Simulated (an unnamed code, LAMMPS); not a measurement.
# How settings change the result for glassy 76SiO2-24MgO (mol %) (94 atoms), part 2 of 2

Aim: see how far forces, energy, pressure and gap of glassy 76SiO2-24MgO (mol %) (94 atoms) move when the settings change, and what each change costs. A setting counts as converged where the r.m.s. difference of forces stays under 1 % of the r.m.s. force.

unnamed code; Kohn-Sham DFT, PBE, PAW (set soft_2), plane waves.

The cell: 26 Si, 8 Mg and 60 O. The quench rate of 50 K/ps far exceeds what a furnace or splat quench reaches. The starting topology of bonds comes from the classical model. Only the Γ point is sampled in the main run, in a cell whose shortest periodic width is 11 Å.

So far. Step 11 (K-mesh 2×2×2): Forces differ from the reference by 3.9 meV/Å r.m.s., 0.31 % of their size, within a tolerance of 1 %; the energy by -1.0 meV/atom and the gap by +0.0086 eV. It took 60 s and 9 cycles; the reference's time can't be set against it, since the two runs asked for unlike analyses. Step 12 (Another setting: scf.occupations.method = "cold" and …): Forces differ from the reference by 0.006 meV/Å r.m.s., 5.0e-4 % of their size, well within a tolerance of 1 %.

### Step 14. What the reference run shows

The comparisons rest on this run, so its electronic structure is set out here.

Neighbours are counted within 2.08 Å (O-Si), 2.52 Å (O-Mg).

Length of the force by element and coordination:

```
element  coordination  atoms  mean length of the force (eV/Å)  spread  least  most
     Mg           all      8                            0.988   0.219  0.598  1.33
     Mg             3      3                             1.05   0.197  0.873  1.33
     Mg             4      5                            0.951   0.224  0.598  1.30
      O           all     60                             1.70   0.912  0.282  4.04
      O             2     47                             1.69   0.915  0.282  4.02
      O             3     13                             1.71   0.899  0.525  4.04
     Si           all     26                             2.68    1.13  0.781  5.97
```

Löwdin charges by element and coordination (they lack the spilled electrons, 0.070 e an atom on average):

```csv
element,coordination,atoms,mean charge (e),spread,least,most
Mg,all,8,1.64,0.019,1.61,1.67
Mg,3,3,1.65,0.0125,1.64,1.67
Mg,4,5,1.63,0.0155,1.61,1.65
O,all,60,-0.868,0.107,-1.08,-0.767
O,2,47,-0.840,0.0881,-1.04,-0.767
O,3,13,-0.969,0.108,-1.08,-0.838
Si,all,26,1.75,0.0378,1.64,1.81
```

Density of states as counts of states in windows of 1 eV (from the Fermi level), total and the larger projections:

```csv
from (eV),to (eV),total,O p,Si p
-14,-12,0.0,0.0,0.0
-12,-11,7.2,4.9,0.3
-11,-10,8.9,6.0,0.5
-10,-9,16.4,11.6,1.6
-9,-8,20.2,15.1,3.1
-8,-7,27.1,20.9,4.9
-7,-6,27.6,22.2,3.5
-6,-5,40.0,33.9,3.0
-5,-4,59.6,53.5,3.0
-4,-3,63.0,58.9,1.9
-3,-2,48.6,46.3,1.0
-2,-1,32.9,31.3,0.7
-1,0,7.0,6.7,0.1
0,1,1.5,1.4,0.0
1,2,0.0,0.0,0.0
2,3,2.0,0.1,0.1
3,4,4.3,0.4,0.5
4,5,13.1,1.2,2.7
```

The curve was stored every 0.10 eV, coarse against its broadening of 0.08 eV, so these counts are rough.

With fixed occupations the program's Fermi level is the highest filled level; weight inside the gap is the broadening of levels at its edges.

Between -26 and -14 eV lie 120 more states.

The stored curve holds about 480 of the 544 electrons; the rest, give or take the few that broadening carries across the Fermi level, lie in deeper levels below its range.

The levels nearest the highest filled one (over half full), pooled over k-points and spins:

```
level less the highest filled one (eV)  occupation
                                 -1.15           2
                                 -1.09           2
                                -0.860           2
                                -0.800           2
                                -0.685           2
                                     0           2
                                  2.26           0
                                  3.37           0
                                  3.91           0
                                  3.99           0
                                  4.13           0
                                  4.36           0
```

Electrostatic potential energy in the bc plane at fractional x = 0.530, with atoms of Si and Mg and O within 0.2 Å of it. With pseudopotentials it is smooth inside the atoms' cores, unlike the true potential.

Values in eV, 13 rows by 16 columns, each cell a mean:
```
-24 -37  -1   6   9  10  10  10   9  -1 -34 -10   9  10   9   4
  1  -3   5   9   8   9   9  10   9   1 -19  -2   9  10  10   8
  9   8   9  -3 -33  -7   8   9   7  -2  -9   2   8   9  10  10
 10  10  10   4 -14   0   7   9   9   6 -12 -23   5   7   8   9
 11  11  11  10  10   9   9  10   9   9  -5 -17   3   1   4   9
  6   9  10  10  10   9   9   9   6   3   5   7   4   0   4   8
  2  -8  -3 -10   4   9   9   8  -4 -32 -19   4  -2   3   8   9
 -5 -25 -12 -14   4  10  10   9  -3 -29 -18   4   0   6   9   7
-34  -7   5   9  11  11  11  10   7   3   3   7   8   8   7  -8
-13   5   9  10   9   7   8   9   9   7   7   8   7   5   3  -2
  7   9  10   8  -7 -25  -9   5   6   1  -1   5   7   5   2   4
  6   7   9   1 -20 -42 -25 -33 -23 -29 -39  -9   6   7   6   6
 -4  -7   2 -28 -15  -3   2  -8  -6 -21 -30  -5   7   9   8   5
```
Columns run along b (10.8 Å; values clipped at the 3rd and 97th percentile), rows up along c (10.8 Å). Atoms in or near the plane, at fractional coordinates: Si at (0.34, 0.12), Si at (0.63, 0.08), Mg at (0.60, 0.45), O at (0.02, 0.32), O at (0.48, 0.09), O at (0.27, 0.78), O at (0.66, 0.93), O at (0.69, 0.69).

Valence density in the bc plane at fractional x = 0.530, with atoms of Si and Mg and O within 0.2 Å of it. It is the smooth field of the valence electrons, not physical close to the nuclei.

Ten steps, logarithmic in the rise over the least value, from '0' (0 e/Å³) to '9' (18 e/Å³), each cell a mean:
```
378522332100000012466420000000
367411110000000012577520000011
122100011100000002466420000011
100000134310000001233210000011
000001367631011111122110000000
000001467641111111234321000000
000000245421000001246642000000
000000011110000000257753100000
110000000000000000135532100000
221000000000000000012211110012
332101110000000000000011110012
332123332000000014520123321012
222235653100000148972234431001
122235653100001138961134431001
443223332000000012310112210012
764211110000000000000000000125
774200000110000000000000000136
543100001221000000000000000124
211000001221100000000000000011
000000011222122211111110000000
000001122101356532112211000000
000012444212467753111210000000
000124665322356642111110000000
134224665211123322333210000000
```
Columns run along b (10.8 Å), rows up along c (10.8 Å). Atoms in or near the plane, at fractional coordinates: Si at (0.34, 0.12), Si at (0.63, 0.08), Mg at (0.60, 0.45), O at (0.02, 0.32), O at (0.48, 0.09), O at (0.27, 0.78), O at (0.66, 0.93), O at (0.69, 0.69).

Mean Löwdin charges: Mg +1.64, O -0.87, Si +1.75 e (they miss 1.2 % of the electrons, so they add up to more than the cell's charge).

### Step 15. Distances and neighbours

Bonds and neighbours are counted at the geometry of the runs.

Density 2.49 g/cm³, 13.37 Å³ an atom.

g(r), total and by pair (bins of 0.2 Å):

```csv
r (Å),total,O-O,O-Si,O-Mg,Si-Si,Si-Mg,Mg-Mg
1.50,1.67,0.00,4.71,0.00,0.00,0.00,0.00
1.70,2.83,0.00,7.99,0.00,0.00,0.00,0.00
1.90,0.31,0.00,0.00,2.81,0.00,0.00,0.00
2.10,0.42,0.00,0.00,3.87,0.00,0.00,0.00
2.30,0.07,0.00,0.00,0.60,0.00,0.00,0.00
2.50,1.00,2.45,0.00,0.00,0.00,0.00,0.00
2.70,1.42,3.37,0.00,0.29,0.00,0.34,0.00
2.90,0.65,1.13,0.07,0.26,1.22,0.56,1.76
3.10,0.89,0.57,0.27,0.55,4.29,2.97,4.86
3.30,0.79,0.56,0.65,1.14,1.26,2.19,1.50
3.50,0.83,0.84,0.89,0.69,0.00,1.77,2.59
3.70,1.14,0.90,1.75,1.14,0.21,0.35,0.00
3.90,1.21,0.71,1.88,1.52,0.49,1.25,0.00
4.10,1.20,0.73,1.86,1.35,0.79,0.57,0.90
4.30,1.16,0.82,1.42,1.57,1.28,0.92,0.83
4.50,1.06,1.00,0.87,1.44,1.69,1.19,0.74
4.70,1.03,1.23,0.79,1.09,0.94,1.08,1.46
4.90,1.05,1.33,0.61,1.18,1.36,1.11,0.67
5.10,1.01,1.27,0.76,0.56,1.32,1.20,1.20
5.30,0.98,1.12,0.93,0.74,1.10,0.67,0.55
```

Bonds by pair of elements; cutoffs follow the first minimum of g(r), held within bounds set by covalent radii, and pairs that aren't listed don't count as bonded:

```csv
pair A-B,cutoff (Å),bonds,mean length (Å),spread (Å),shortest (Å),B about A,A about B
O-Si,2.08,104,1.62,0.047,1.52,1.73,4
O-Mg,2.52,29,2.05,0.113,1.86,0.483,3.62
```

How many atoms have how many bonded neighbours:

```
element  mean   2   3   4
     Mg  3.62   0   3   5
      O  2.22  47  13   0
     Si     4   0   0  26
```

Oxygen atoms by the number of network formers (Si, P, Ge, B, Al, As, Ga) bound to them:

```csv
network formers bound to O,O atoms,per cent
0,0,0
1,16,26.7
2,44,73.3
```

Network units: each former by its oxygen neighbours and how many of them bridge to another former:

```csv
former,O neighbours,bridging O,atoms
Si,4,1,1
Si,4,3,13
Si,4,4,12
```

Rings of the network by King's shortest-path rule, up to 12 atoms, one path for each pair of neighbours; H, halogens, alkali and alkaline-earth atoms are left out, and the last column divides by all other atoms, bonded or not:

```csv
ring size (atoms),rings,per network atom
8,4,0.047
10,4,0.047
12,8,0.093
```

First main peaks of g(r), for some of the pairs, lie near 2.6 Å (O-O), 1.6 Å (O-Si), 2.0 Å (O-Mg), 3.1 Å (Si-Si), 3.1 Å (Si-Mg) and 3.1 Å (Mg-Mg). By these cutoffs 62 % of Mg atoms have 4, 78 % of O atoms have 2 and all Si atoms have 4 bonded neighbours. 73 % of the oxygens bridge two formers (Si) and 27 % are non-bridging. The commonest Si unit has 4 oxygens, 3 of them shared with other formers (13 of 26 atoms). Rings of 12 atoms are the most common (50 % of those counted); sizes run from 8 to 12, where the search stops.

The surroundings of O56, which has 3 bonded neighbours where the commonest count for O is 2, nearest first, numbered as they follow in the input and with coordinates relative to it.

```
atom      x      y      z  distance (Å)  bonds  Löwdin charge (e)     Fx     Fy  Fz (eV/Å)
 O56   0.00   0.00   0.00          0.00      3              -1.08   0.66  -0.18       0.31
Si21   1.12  -0.94  -0.83          1.68      4               1.73  -0.91  -0.54      -0.90
Mg33  -1.87  -0.18  -0.31          1.90      4               1.65  -0.60  -0.04      -0.04
Mg34  -0.10   2.00   0.73          2.13      4               1.61  -0.71   0.68       0.04
 O72   0.93  -0.64  -2.42          2.67      2              -0.81  -0.07   0.25      -0.11
 O70   2.60  -0.60  -0.36          2.70      2              -0.80  -0.11  -0.91       0.45
 O42   0.98  -2.56  -0.71          2.83      2              -0.80  -0.38   1.46      -0.32
 O37  -0.65   2.78  -1.07          3.05      3              -1.06   2.41  -0.71       0.57
 O93  -3.03  -0.44   1.12          3.26      3              -1.08   0.63   0.08       0.52
Mg27  -1.90   0.20   2.71          3.32      4               1.61  -1.23   0.37      -0.19
```

The column of bonds counts only the pairs O-Si within 2.08 Å, O-Mg within 2.52 Å; other neighbours, such as metal atoms beside each other in a compound, aren't counted, and periodic images can show an atom twice.

### Step 16. What came out

| Quantity | Value |
| --- | --- |
| free energy per atom | -702.7815 eV/atom |
| pressure | 3.423 GPa |
| r.m.s. force component | 1.265 eV/Å |
| gap (highest filled to lowest empty level) | 2.259 eV |
| wall time of the 10 DFT runs | 3.7 min |

In words: Tightening the reference moves its forces by 0.040 % with a cutoff of 600 eV, 0.31 % with the k-mesh 2×2×2 and 0.0014 % with the preset high at the same cutoff, within the tolerance. Of the other numerical variants, scf.occupations.method = "cold" and scf.occupations.width = 0.01 (5.0e-4 %) and support functions low (0.049 %) stay within 1 % of the reference; cutoff 300 eV (1.4 %) lies over 1 %. Among the changes of functional, dispersion, potentials or spin set against this reference, JTH PAW set (1380 eV) moves the forces most, by 77 meV/Å r.m.s. (6.1 %). At 94 atoms the run with support functions low takes roughly 7.9 times the time of plane waves (whose run also made extra analyses, so the like-for-like ratio is larger), in 13 SCF cycles against 9. Differences between support functions and plane waves include what basis error the plane-wave run still has.

Between filled and empty levels lie 2.26 eV (at Γ alone); a semilocal functional tends to put such gaps too low. In a disordered cell it changes from sample to sample, and tail or defect levels can set it. By these cutoffs 62 % of Mg atoms have 4, 78 % of O atoms have 2 and all Si atoms have 4 bonded neighbours. 73 % of the oxygens bridge two formers (Si) and 27 % are non-bridging.

What to keep in mind: The force components of 1.3 eV/Å r.m.s. hold both thermal displacement and the mismatch between the potential that made the cell and DFT. The stress is far from hydrostatic: its diagonal is 0.1, 2.9, 7.2 GPa, compression counted positive. The pressure of 3.4 GPa is that of one thermal frame, in which the classical model's bond lengths enter as well as the volume, without the kinetic term.

Measured cost of this study's runs, whether or not they are used above (Mg4Si13O30, 94 atoms), on shared hosts:

| program | run | level | k-mesh | cutoff | hardware | runs | wall time |
| --- | --- | --- | --- | --- | --- | --- | --- |
| unnamed code | SCF and DOS | PBE | 1×1×1 | 420 eV | 8 threads of Intel Xeon 6975P-C (Granite Rapids) | 3 | 7.6 to 9.4 s each |
| unnamed code | SCF and DOS | PBE | 1×1×1 | 600 eV | 8 threads of Intel Xeon 6975P-C (Granite Rapids) | 1 | 10 s |
| unnamed code | SCF and DOS | PBEsol | 1×1×1 | 420 eV | 8 threads of Intel Xeon 6975P-C (Granite Rapids) | 1 | 7.9 s |
| unnamed code | SCF and DOS | PBE, low-accuracy support functions | 1×1×1 | 420 eV | 8 threads of Intel Xeon 6975P-C (Granite Rapids) | 1 | 61 s |
| unnamed code | SCF and DOS (altered settings) | PBE | 1×1×1 | 300 eV | 8 threads of Intel Xeon 6975P-C (Granite Rapids) | 1 | 4.7 s |
| unnamed code | SCF and DOS | RPBE | 1×1×1 | 420 eV | 8 threads of Intel Xeon 6975P-C (Granite Rapids) | 1 | 7.6 s |
| unnamed code | SCF and DOS | PBE | 1×1×1 | 1380 eV | 8 threads of Intel Xeon 6975P-C (Granite Rapids) | 1 | 48 s |
| unnamed code | SCF and DOS | PBE | 2×2×2 | 420 eV | 8 threads of Intel Xeon 6975P-C (Granite Rapids) | 1 | 60 s |

[Logs are printed without paths, hosts, clocks, repeated set-up lines and the standing remarks that a program may print on its own settings, such as how far it seeks lower states.]

[Hosts, paths, dates, database ids (printed as entryN), source tags and the programs' standing remarks are cut or masked in the printed files.]
